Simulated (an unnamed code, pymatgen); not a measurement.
**Powder indexing, worked**

A single-phase powder gives the lines below with X-rays of λ = 0.1173 Å. Its formula is CdPbCl6. Its calculated density is 4.31 g/cm³.

Calculated pattern (pymatgen): kinematic powder X-ray diffraction, neutral independent atoms without anomalous dispersion, Lorentz-polarisation factor of an unpolarised beam without monochromator, no thermal factor. In this Laue class inequivalent planes fall at the same angle; a line is named by one strong member, which may differ between radiations. Listed are lines of intensity 2 or more between 0° and 4°.

2θ in degrees (relative intensity): 1.151 (4.0), 1.278 (11), 1.440 (100), 1.959 (52), 2.111 (18), 2.272 (2.5), 2.404 (26), 2.556 (28), 2.880 (19), 3.123 (56), 3.248 (2.4), 3.302 (14), 3.315 (28), 3.571 (22), 3.657 (27), 3.919 (8.3)

**Task.** Index the lines, give the cell and say what the absences tell of the space group.

A cell with hexagonal axes accounts for every line: 1/d² = 4(h² + hk + k²)/(3a²) + l²/c². Least squares over the listed lines gives 4/(3a²) = 0.032885 and 1/c² = 0.003256 Å⁻².

```
2θ (°)  1/d² obs  hkl  1/d² calc
 1.151   0.02933  003    0.02930
 1.278   0.03616  101    0.03614
 1.440   0.04591  012    0.04591
 1.959   0.08495  104    0.08498
 2.111   0.09865  110    0.09865
 2.272   0.11427  015    0.11428
 2.404   0.12793  113    0.12796
 2.556   0.14461  202    0.14456
 2.880   0.18359  024    0.18363
 3.123   0.21587  116    0.21587
 3.248   0.23349  211    0.23345
 3.302   0.24132  018    0.24127
 3.315   0.24322  122    0.24322
 3.571   0.28223  214    0.28229
 3.657   0.29598  300    0.29596
 3.919   0.33989  208    0.33992
```

Cell: a = 6.368 Å, c = 17.525 Å; volume 615.4 Å³.

All indices obey -h+k+l=3n, so the lattice is rhombohedrally centred (R). The space group sets no further condition on zones or rows. Absences alone leave R3, R-3, R32, R3m and R-3m; intensities must choose among them.

Z = ρV/(1.6605 M) = 4.31 × 615.4/(1.6605 × 532.33) = 3.00, so Z = 3.

Structure used (CdPbCl6, R-3 (no. 148)):

| site | atom | x | y | z |
| --- | --- | --- | --- | --- |
| 3a | Pb | 0 | 0 | 0 |
| 3b | Cd | 1/3 | 2/3 | 1/6 |
| 18f | Cl | 0.9918 | 0.6650 | 0.0833 |

The structure is made up (other elements in a known structure type) and was relaxed with DFT (PBEsol) in that symmetry; it need not be stable.

Run times and hardware (CdPbCl6), all on 4 threads of Intel Xeon at 2.60GHz (Ice Lake), shared host:

| program | run | level | atoms | k-mesh | cutoff | wall time |
| --- | --- | --- | --- | --- | --- | --- |
| pymatgen | X-ray powder pattern | – | – | – | – | 1.7 s |
| unnamed code | cell relaxation | PBEsol | 8 | 5×5×5 | 420 eV | 15 s |

[Logs are printed without paths, hosts, clocks, repeated set-up lines and the standing remarks that a program may print on its own settings, such as how far it seeks lower states.]

[A formula made up here can match a known compound.]
